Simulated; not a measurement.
```json
{"subject": "An H-terminated C(111) film of 8 planes: surface electronic structure", "lattice_ang": [[2.5222, 0.0, 0.0], [1.2611, 2.1843, 0.0], [0.0, 0.0, 22.9131]], "atoms": [["H", 0.0, 0.0, 0.6933], ["C", 0.0, 0.0, 0.6447], ["C", 0.6667, 0.6667, 0.6236], ["C", 0.6667, 0.6667, 0.5562], ["C", 0.3333, 0.3333, 0.5337], ["C", 0.3333, 0.3333, 0.4663], ["C", 0.0, 0.0, 0.4438], ["C", 0.0, 0.0, 0.3764], ["C", 0.6667, 0.6667, 0.3553], ["H", 0.6667, 0.6667, 0.3067]], "method": "DFT, PBEsol, plane-wave PAW, scalar-relativistic; PAW set soft_1", "program": "unnamed code", "settings_of_one_run": "cutoff 420 eV, 12×12×1 k-mesh, Fermi-Dirac occupations, smearing width 0.02 eV, photon energies (21.2, 40.8, 900, 1486.7, 5414.7) eV, gaussian fwhm 0.1 eV, lorentzian fwhm at zero 0.05 eV, sample temperature 300 K, light linear, emission gaussian fwhm 0.5 eV, emission angle 45 deg from the normal, DOS method Gaussian, spectral half width 0.1 eV, supercell matrix ([1, 0, 0], [0, 1, 0], [0, 0, 1]), paw, PAW set soft 1", "cost": "2 runs, 9.1 s in all on 4 threads of Arm Neoverse V1, shared host (the runs of this entry)", "notes": "The program’s warnings: xc potential rough in thin density. The affinity uses the Kohn–Sham gap, which is too small, so the true affinity is lower and the true ionisation potential usually higher.", "results": {"ionisation_potential": "3.67 eV", "electron_affinity_kohn_sham": "0.81 eV", "states_held_at_the_top": "2.85 eV at Γ (44 % on each face); 2.99 eV at Γ (39 % on each face)"}}
```

[Logs are printed without paths, hosts, clocks, repeated set-up lines and the standing remarks that a program may print on its own settings, such as how far it seeks lower states.]

[Hosts, paths, dates, database ids (printed as entryN), source tags and the programs' standing remarks are cut or masked in the printed files.]

[Maps of the electrostatic potential energy from the program leave out the sawtooth potential of an applied field or a dipole correction, so their vacuum need not be flat; work functions include it.]
